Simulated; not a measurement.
Computed results, one entry a study.

## A hypothetical structure for LuZrSn3

It takes space group I4mm (No. 107, tetragonal). The conventional cell has a = 4.469 Å, b = 4.469 Å, c = 13.968 Å, α = 90.00°, β = 90.00°, γ = 90.00°. Nearest to Lu lie 8 Sn at 3.16 to 3.29 Å. Nearest to Sn lie 2 Zr at 2.93 Å and 6 Sn at 3.16 to 3.21 Å and 2 Lu at 3.29 Å. Nearest to Sn lie 1 Zr at 2.80 Å and 4 Lu at 3.16 Å and 4 Sn at 3.21 Å. Nearest to Zr lie 5 Sn at 2.80 to 2.93 Å. Farther neighbours are not listed.

| Property | Result |
| --- | --- |
| method | DFT, PBE, plane-wave PAW, files of the set soft_1, scalar-relativistic, no spin, cell and ions relaxed at zero pressure; PAW set soft_1 |
| program | unnamed code |
| settings | cutoff 420 eV, 8×8×8 k-mesh, Fermi-Dirac occupations, smearing width 0.05 eV, PAW set soft 1 |
| cost | 1 run, 3 min in all on 4 threads of Arm Neoverse V1, shared host (the runs of this entry) |
| notes | Spin-orbit coupling is left out, which can matter for elements this heavy. |
| space group, relaxed | I4mm |
| conventional cell | a = 4.469, b = 4.469, c = 13.968 Å; α = 90.0°, β = 90.0°, γ = 90.0° |
| volume per atom | 27.89 Å³ (guess 25.63) |

LuZrSn3 relaxes to I4mm with a = 4.469, b = 4.469 and c = 13.968 Å. The guessed volume was 8 % too small.

[Hosts, paths, dates, database ids (printed as entryN), source tags and the programs' standing remarks are cut or masked in the printed files.]
